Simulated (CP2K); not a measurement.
Consider propanal at its PBE geometry (Å).

```xyz
10

C    -1.1157   -0.2510   -0.2456
C     0.1134    0.5944    0.1220
C     1.3674   -0.2421    0.1807
O     2.3919   -0.0221   -0.4462
H    -1.2690   -1.0700    0.4716
H    -2.0223    0.3672   -0.2435
H    -1.0085   -0.6921   -1.2455
H     0.2693    1.4222   -0.5814
H    -0.0334    1.0261    1.1279
H     1.3068   -1.1326    0.8601
```

Method: CP2K XAS_TDP, all-electron GAPW, PBEh(45%), aug-cc-pVDZ, TDA, GW2X-corrected core level, no relativity.

**Question.** Predict the bright core excitations at the C K edge.

Leading lines: C1 290.40 eV, C2 290.41 eV and C3 288.49 eV. The leading line of an atom is its first one with 35 % of the strongest within 2.5 eV of its lowest line over the strength cut. Core ionisation energies at this level: C2 292.60, C3 295.49 and C1 292.55 eV.

The first six lines of each atom with a strength over 0.0015:

| atom | energy (eV) | states | strength, one atom | above the computed threshold |
| --- | --- | --- | --- | --- |
| C1 (bonded to C and 3 H) | 290.40 | 1 | 0.0112 |  |
|  | 291.00 | 1 | 0.0191 |  |
|  | 291.10 | 1 | 0.0182 |  |
|  | 291.52 | 1 | 0.0044 |  |
|  | 292.21 | 1 | 0.0054 |  |
|  | 292.24 | 1 | 0.0047 |  |
| C2 (bonded to 2 C and 2 H) | 290.41 | 1 | 0.0132 |  |
|  | 291.02 | 1 | 0.0176 |  |
|  | 291.80 | 1 | 0.0056 |  |
|  | 292.26 | 1 | 0.0060 |  |
|  | 292.41 | 1 | 0.0038 |  |
|  | 292.70 | 1 | 0.0026 | yes |
| C3 (bonded to C, O and H) | 288.49 | 1 | 0.0680 |  |
|  | 293.41 | 1 | 0.0155 |  |
|  | 294.24 | 1 | 0.0021 |  |
|  | 294.50 | 1 | 0.0018 |  |
|  | 295.28 | 1 | 0.0022 |  |
|  | 295.65 | 1 | 0.0035 | yes |

Lines are vertical, at one geometry, with no vibrational structure. GW2X ionisation energies and lines can be off by 1 to 2 eV either way, and a good line position may hide errors that cancel. These values hold no scalar relativity, about 0.1 eV for C 1s. Rydberg lines, and the discretised continuum above threshold, depend on the basis and the box.

Cost of the run (CP2K, core-level spectrum, PBEh(45%), all-electron, C3H6O, 10 atoms, basis aug-cc-pVDZ): 26 s of wall time on 2 threads of Arm Neoverse V1, shared host.

[Banner, clock and machine lines of the logs are left out without a mark of their own.]

[Logs are printed without paths, hosts, clocks, repeated set-up lines and the standing remarks that a program may print on its own settings, such as how far it seeks lower states.]

[Hosts, paths, dates, database ids (printed as entryN), source tags and the programs' standing remarks are cut or masked in the printed files.]
